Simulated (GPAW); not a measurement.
# Sb chain with a Mg atom bridging one bond: current against bias, fitted and tested on a withheld row

System: Sb chain with a Mg atom bridging one bond, 8 Sb and 1 Mg in the cell. Cell as run: a = 9.000, b = 9.000, c = 22.200 Å, angles 90.0, 90.0, 90.0°, 9 atoms. From the study “The basis that the transmission of a Sb chain with a Mg atom bridging one bond needs”.

Method: GPAW LCAO, PAW setups; Landauer transmission from Green's functions with principal layers (ASE), zero bias; GPAW LCAO, PAW setups; Landauer transmission from Green's functions with principal layers (ASE), zero bias (GPAW 26.7.0). Settings shared by all rows: DZP basis, PBE, grid spacing 0.2 Å, smearing width 0.1 eV, energies (-2, 2, 0.05) eV, broadening 0.0001 eV, 1×1×4 SCF mesh, 20 k-points along the leads, period 5.5 Å, temperature 300 K. The geometry was built from estimated bond lengths and not relaxed, so the numbers describe this model structure. Spin-orbit coupling is left out, which matters for the heavy atoms here. The currents use the zero-bias T(E) throughout, which holds only while the bias is small against the distance to the nearest feature.

Current through one cell, from the zero-bias transmission. not self-consistent under bias; the bias window is split evenly.

Computed values, one withheld:

```
bias (V)  current (μA)
     0.1          22.6
     0.2          45.1
     0.5         110.5
       1         208.5
     1.5             ?
       2         403.6
```

**Question.** Fit the rows given and predict the current at bias = 1.5 V.

**Law.** With a transmission fixed at zero bias and a window split evenly, the current is odd in the bias: the first term is the conductance and the next ones follow the change of the transmission across the window. In symbols, I = c1 V + c3 V³ + c5 V⁵, with current in μA.

**Fit.** Least squares on 5 rows gives c1 = 226.185, c3 = -21.551 and c5 = 3.8638.

```
bias (V)  computed     fit  computed − fit
     0.1      22.6   22.60            0.00
     0.2      45.1   45.07            0.03
     0.5     110.5  110.52           -0.02
       1     208.5  208.50            0.00
       2     403.6  403.60            0.00
```

In this fit the linear term is a conductance of 2.92 G₀ (G₀ = 77.48 μS).

**Prediction.** At bias = 1.5 V the law predicts 295.88 μA. The computed value is 305.4 μA, 9.52 above the prediction (3.2 % of it). The row lies between fitted rows, so this is an interpolation. The miss is 540 times the rms residual of the fit, 0.02.

So the prediction fails: the law follows the fitted rows but not this one.

Measured cost: 30 s on 1 thread of Intel Xeon Platinum 8488C (Sapphire Rapids), shared host (GPAW, transmission, PBE, LCAO, MgSb8, 9 atoms, k-mesh 1×1×4, basis dzp, transverse mesh 1×1).

[Logs are printed without paths, hosts, clocks, repeated set-up lines and the standing remarks that a program may print on its own settings, such as how far it seeks lower states.]

[Hosts, paths, dates, database ids (printed as entryN), source tags and the programs' standing remarks are cut or masked in the printed files.]
